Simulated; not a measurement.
# (KCl)2(PbTe)1 [001] superlattice, started as rocksalt type: phonon inputs changed, part 2 of 2

Which inputs matter for the phonons of (KCl)2(PbTe)1 [001] superlattice, started as rocksalt type, and which break the run?

DFT PBE, scalar-relativistic, plane waves, PAW.

So far. Step 2 (Modes at Γ): Before it was imposed, the acoustic sum rule was missed by 1.6e-4 eV/Å² and the charge sum rule by 0.015 e. Small misses are needed for a sound result but don't prove that mesh and cutoff are converged. The lowest optical mode is imaginary, 16.2i cm⁻¹, so the energy falls along it.

The structure was built from a prototype and need not be the compound's stable phase.

## 3. Test: a typed displacement of 0.01 Å

The change under test: a typed displacement of 0.01 Å. A short step drowns in force noise and a long one picks up anharmonic terms. Against the base run the input also has finite displacements, to which this key belongs, in place of linear response, in the unit cell, no field response and no Raman tensors.

The input, input.yaml:

```yaml
crystal:
  lattice:
    - [3.2290660069, 3.2290660069, 0.0]
    - [-3.2290660069, 3.2290660069, 0.0]
    - [3.2290660069, 0.0, 9.8519650043]
  atoms:
    - { symbol: Cl, position: [0.5021222928, 0.4978777072, -0.0042445857] }
    - { symbol: Cl, position: [0.8312110405, 0.1687889595, 0.337577919] }
    - { symbol: K, position: [-0.00617336, 0.00617336, 0.01234672] }
    - { symbol: K, position: [0.3395066933, 0.6604933067, 0.3209866133] }
    - { symbol: Pb, position: [0.6666666667, 0.3333333333, 0.6666666667] }
    - { symbol: Te, position: [0.1666666667, 0.8333333333, 0.6666666667] }
kpoints:
  mp_grid: { grid: [8, 8, 8] }
hamiltonian:
  xc: pbe
scf:
  occupations: { method: fixed }
output:
  eigenvalues: true
phonons:
  method: fd
  supercell: [1, 1, 1]
  amplitude: 0.01
```

On the command line:

```
$ dft run input.yaml --threads 8 --pin off --max-ram 14336MiB --backend cpu --events-out ev --progress --plain --runs-dir out
```

Numbers of over 12 decimals in the logs are rounded to 6 here.

Output:

```text
[...]
Crystal: 6 atoms, lattice volume = 205.450 Å³
Basis set: ecut = 420 eV, 4065 PW (Γ), exchange–correlation on 64×64×144 points (8 copies of the dense FFT grid, shifted against one another)
Bands: 38, of which v1, the nominal top of the filled ones, is band 31 counted from 1 (30 counted from 0)
Symmetry: 16 space group operations
k-points: 59 of 512
[...]
SCF iter   1: F=—  HF=-24129.134676 eV  |F-HF|=—  |Δ(HF+E_count)|=         —  Δρ=1.34e-3  dr2=2.93e-2  ethr=1.77e-3  ⟨swp⟩=5.2  Hψ=8550  notcnv=0  defer=254
[...]
SCF iter   8: F=-24129.125041 eV  HF=-24129.125041 eV  |F-HF|=1.15e-9  |Δ(HF+E_count)|=   1.69e-8  Δρ=4.67e-7  dr2=6.02e-10  ethr=1.61e-12  ⟨swp⟩=13.7  Hψ=15890  notcnv=0
SCF 1 converged in 8 iterations: F = -24129.125041 eV  dr2 = 6.02e-10
[...]
Symmetry: 4 space group operations
k-points: 95 of 512 (time reversal used)
[...]
iter 1 solved again at ethr=1.17e-7 eV; its pass at ethr=3.10e-3 eV (dr2=7.22e-5 eV) is discarded
SCF iter   1: F=—  HF=-24129.124857 eV  |F-HF|=—  |Δ(HF+E_count)|=         —  Δρ=2.12e-4  dr2=1.36e-4  ethr=1.17e-7  ⟨swp⟩=3.2  Hψ=18524  notcnv=0  defer=333
eigensolver tolerance schedule calibrated: the retry pair's looser diagonalisation under-reported the residual by θ = 0.47 (0.11/decade); ethr = c·dr2/N_el runs at the constant in force after the calibration composes with the one it found (an armed cap, an earlier calibration), c = 8.9e-2
[...]
SCF iter   2: F=—  HF=-24129.124828 eV  |F-HF|=—  |Δ(HF+E_count)|=   2.93e-5  Δρ=9.82e-5  dr2=2.51e-5  ethr=1.17e-7  ⟨swp⟩=2.0  Hψ=6334  notcnv=0  defer=256
[...]
SCF iter   7: F=-24129.125041 eV  HF=-24129.125041 eV  |F-HF|=3.64e-12  |Δ(HF+E_count)|=  3.42e-10  Δρ=7.66e-8  dr2=1.15e-11  ethr=1.00e-12  ⟨swp⟩=5.2  Hψ=14141  notcnv=0
SCF 2 converged in 7 iterations: F = -24129.125041 eV  dr2 = 1.15e-11
Symmetry: 8 space group operations
k-points: 59 of 512 (time reversal used)
[...]
SCF iter   7: F=-24129.124905 eV  HF=-24129.124905 eV  |F-HF|=3.64e-11  |Δ(HF+E_count)|=  6.80e-10  Δρ=1.02e-7  dr2=2.58e-11  ethr=1.00e-12  ⟨swp⟩=5.3  Hψ=8175  notcnv=0
SCF 3 converged in 7 iterations: F = -24129.124905 eV  dr2 = 2.58e-11
[...]
SCF iter   4: F=-24129.124905 eV  HF=-24129.124905 eV  |F-HF|=1.38e-10  |Δ(HF+E_count)|=  6.18e-10  Δρ=2.08e-7  dr2=7.37e-11  ethr=1.00e-12  ⟨swp⟩=3.1  Hψ=8934  notcnv=0
SCF 4 converged in 4 iterations: F = -24129.124905 eV  dr2 = 7.37e-11
[...]
SCF iter   7: F=-24129.125033 eV  HF=-24129.125033 eV  |F-HF|=3.64e-12  |Δ(HF+E_count)|=  2.69e-10  Δρ=5.60e-8  dr2=7.41e-12  ethr=1.00e-12  ⟨swp⟩=5.0  Hψ=13092  notcnv=0
SCF 5 converged in 7 iterations: F = -24129.125033 eV  dr2 = 7.41e-12
[...]
SCF iter   7: F=-24129.125007 eV  HF=-24129.125007 eV  |F-HF|=6.91e-11  |Δ(HF+E_count)|=   1.58e-9  Δρ=1.62e-7  dr2=6.20e-11  ethr=1.00e-12  ⟨swp⟩=5.5  Hψ=8842  notcnv=0
SCF 6 converged in 7 iterations: F = -24129.125007 eV  dr2 = 6.20e-11
[...]
SCF iter   4: F=-24129.125007 eV  HF=-24129.125007 eV  |F-HF|=1.42e-10  |Δ(HF+E_count)|=  5.89e-10  Δρ=1.75e-7  dr2=4.35e-11  ethr=1.00e-12  ⟨swp⟩=3.3  Hψ=9411  notcnv=0
SCF 7 converged in 4 iterations: F = -24129.125007 eV  dr2 = 4.35e-11
Symmetry: 2 space group operations
k-points: 150 of 512 (time reversal used)
[...]
SCF iter   7: F=-24129.124994 eV  HF=-24129.124994 eV  |F-HF|=3.27e-11  |Δ(HF+E_count)|=  3.49e-10  Δρ=7.04e-8  dr2=9.56e-12  ethr=1.00e-12  ⟨swp⟩=4.7  Hψ=19603  notcnv=0
SCF 8 converged in 7 iterations: F = -24129.124994 eV  dr2 = 9.56e-12
[...]
SCF iter   7: F=-24129.124926 eV  HF=-24129.124926 eV  |F-HF|=2.55e-11  |Δ(HF+E_count)|=  6.33e-10  Δρ=1.72e-7  dr2=8.57e-11  ethr=1.00e-12  ⟨swp⟩=3.9  Hψ=9904  notcnv=0
SCF 9 converged in 7 iterations: F = -24129.124926 eV  dr2 = 8.57e-11
[...]
SCF iter   4: F=-24129.124928 eV  HF=-24129.124928 eV  |F-HF|=1.27e-10  |Δ(HF+E_count)|=  4.47e-10  Δρ=1.76e-7  dr2=7.66e-11  ethr=1.00e-12  ⟨swp⟩=3.1  Hψ=9251  notcnv=0
SCF 10 converged in 4 iterations: F = -24129.124928 eV  dr2 = 7.66e-11
[...]
SCF iter   6: F=-24129.124984 eV  HF=-24129.124984 eV  |F-HF|=1.31e-10  |Δ(HF+E_count)|=  7.06e-10  Δρ=1.46e-7  dr2=6.37e-11  ethr=1.00e-12  ⟨swp⟩=4.0  Hψ=25421  notcnv=0
SCF 11 converged in 6 iterations: F = -24129.124984 eV  dr2 = 6.37e-11
[...]
SCF iter   7: F=-24129.124965 eV  HF=-24129.124965 eV  |F-HF|=4.00e-11  |Δ(HF+E_count)|=  3.27e-10  Δρ=1.03e-7  dr2=2.91e-11  ethr=1.00e-12  ⟨swp⟩=5.2  Hψ=8493  notcnv=0
SCF 12 converged in 7 iterations: F = -24129.124965 eV  dr2 = 2.91e-11
[...]
SCF iter   4: F=-24129.124981 eV  HF=-24129.124981 eV  |F-HF|=1.09e-10  |Δ(HF+E_count)|=   1.06e-9  Δρ=1.53e-7  dr2=6.09e-11  ethr=1.00e-12  ⟨swp⟩=3.2  Hψ=8684  notcnv=0
SCF 13 converged in 4 iterations: F = -24129.124981 eV  dr2 = 6.09e-11
SCF converged after 8 iterations
Free energy (F): -24129.125041 eV
[...]
Internal energy: -24129.125041 eV  (E = F + TS)
E sigma→0 (E₀):  -24129.125041 eV
Fermi energy:    4.861216 eV
[...]
--- Forces (eV/Å), atoms counted from 1 ---
  atom   1  Cl     0.00000000     0.00000000    -0.00077576
  atom   2  Cl    -0.00000000     0.00000000     0.00077576
  atom   3  K     -0.00000000     0.00000000     0.00007664
  atom   4  K     -0.00000000     0.00000000    -0.00007664
  atom   5  Pb    -0.00000000     0.00000000    -0.00000000
  atom   6  Te    -0.00000000     0.00000000    -0.00000000
  max |Σ_I F_I| component: 1.73e-18 eV/Å
--- Band table (eV; the first three rows and the last of 59) ---
  k-point 0: bands = [... 27 lower, 1.8145, 3.0084, 3.0084, 3.3349, 7.4486, 7.6652, 8.8220, 8.8649, ... 3 higher]
  k-point 1: bands = [... 27 lower, 1.8262, 3.0067, 3.0067, 3.2964, 7.3920, 7.7975, 8.7058, 9.0167, ... 3 higher]
  k-point 2: bands = [... 27 lower, 1.8433, 3.0026, 3.0026, 3.1980, 7.3538, 8.0362, 8.6081, 9.2202, ... 3 higher]
  k-point 58: bands = [... 27 lower, 1.7741, 1.7762, 1.7762, 3.8413, 7.0151, 8.6541, 8.6541, 9.9287, ... 3 higher]
--- Phonons: 12 displaced members + reference (amplitude 0.01 Å, Σ member SCF iterations 71) ---
  symmetry images taken by strict's conditions (phonons.symmetry_images: auto; settled by no image being taken that strict refuses)
  ASR residual: 2.361e-4 → 0.000e0 eV/Å²; symmetrization residual: 1.493e-4 eV/Å²
  largest component of a force at the reference: 7.8e-4 eV/Å
  ASR residual per site (eV/Å²): 2.21e-4 2.21e-4 1.96e-4 1.96e-4 2.36e-4 1.21e-4
[...]
density of states and harmonic sums: on the 14×14×7 q-mesh, interpolated from the force constants of a 1×1×1 supercell (no non-analytic term)
  largest difference from the sums on the solved wave vectors: F 7.99e-1 eV, S 1.06e-3 and C_V 2.58e-4 eV/K
  zero-point energy: 0.078137 eV/cell   skipped modes (ω ≤ 0): 411, of them read as no rigid motion or as one in doubt: 408 (2.000e0 modes/cell left out, lowest -16.03 cm⁻¹)   left out of the sums: 1.11e-1 of the cell's modes: C_V's classical limit lies that fraction below 3 k_B per atom; for a crystal, a wire or a layer, F and S can be off by more, and a phonons.interpolated_qmesh denser along its periods is the remedy for the sampling
```

Run time: 46 s. Hardware: 8 threads of Intel Xeon Platinum 8488C (Sapphire Rapids), shared host; peak memory 1.4 GiB.

Numbers from this step:

- sum-rule residual before enforcement: 2.36e-4 eV/Å²
- lowest optical zone-centre mode: -16.03 cm⁻¹

Without the LO-TO term. Patterns of degenerate modes are one choice out of their space. Modes at Γ, with each element's share of the kinetic energy (negative means imaginary):

| mode | frequency (cm⁻¹) | symmetry | Cl % | K % | Pb % | Te % |
| --- | --- | --- | --- | --- | --- | --- |
| 1 | -16.0 | Eu | 0 | 0 | 36 | 64 |
| 2 | -16.0 | Eu | 0 | 0 | 36 | 64 |
| 3 | 0.0 | acoustic | 15 | 16 | 43 | 26 |
| 4 | 0.0 | acoustic | 15 | 16 | 43 | 26 |
| 5 | 0.0 | acoustic | 15 | 16 | 43 | 26 |
| 6 | 28.0 | A2u | 36 | 6 | 51 | 8 |
| 7 | 37.5 | Eu | 25 | 44 | 21 | 10 |
| 8 | 37.5 | Eu | 25 | 44 | 21 | 10 |
| 9 | 51.8 | Eg | 41 | 59 | 0 | 0 |
| 10 | 51.8 | Eg | 41 | 59 | 0 | 0 |
| 11 | 81.3 | A2u | 41 | 0 | 5 | 53 |
| 12 | 115.4 | Eu | 60 | 40 | 0 | 0 |
| 13 | 115.4 | Eu | 60 | 40 | 0 | 0 |
| 14 | 117.4 | Eg | 59 | 41 | 0 | 0 |
| 15 | 117.4 | Eg | 59 | 41 | 0 | 0 |
| 16 | 119.7 | A1g | 63 | 37 | 0 | 0 |
| 17 | 132.5 | A2u | 8 | 78 | 1 | 13 |
| 18 | 141.7 | A1g | 37 | 63 | 0 | 0 |

With finite displacements and a typed displacement of 0.01 Å in place of linear response, the modes at Γ move by up to 0.2 cm⁻¹.

## 4. Summary of results

| Item | Value |
| --- | --- |
| highest optical mode at the zone centre (no LO-TO term), base | 142 cm⁻¹ |
| lowest optical zone-centre mode, base | -16.2 cm⁻¹ |
| highest optical mode at the zone centre (no LO-TO term), a typed displacement of 0.01 Å | 142 cm⁻¹ |
| lowest optical zone-centre mode, a typed displacement of 0.01 Å | -16.0 cm⁻¹ |

**Reading.** With finite displacements and a typed displacement of 0.01 Å in place of linear response, the modes at Γ move by up to 0.2 cm⁻¹. The base run itself has imaginary modes: it ran to its end, but the structure is not a minimum. With the field response the log warns that the k mesh is coarse for the force constants too, so the frequencies may not be converged. Spin-orbit coupling is left out, which can matter for the heavy elements here. The starting cell was built on a prototype and not taken from a measurement, so the phase need not exist. These are harmonic frequencies at zero temperature: anharmonic shifts, linewidths and thermal expansion are left out.

[Logs are printed without paths, hosts, clocks, repeated set-up lines and the standing remarks that a program may print on its own settings, such as how far it seeks lower states.]

[Hosts, paths, dates, database ids (printed as entryN), source tags and the programs' standing remarks are cut or masked in the printed files.]
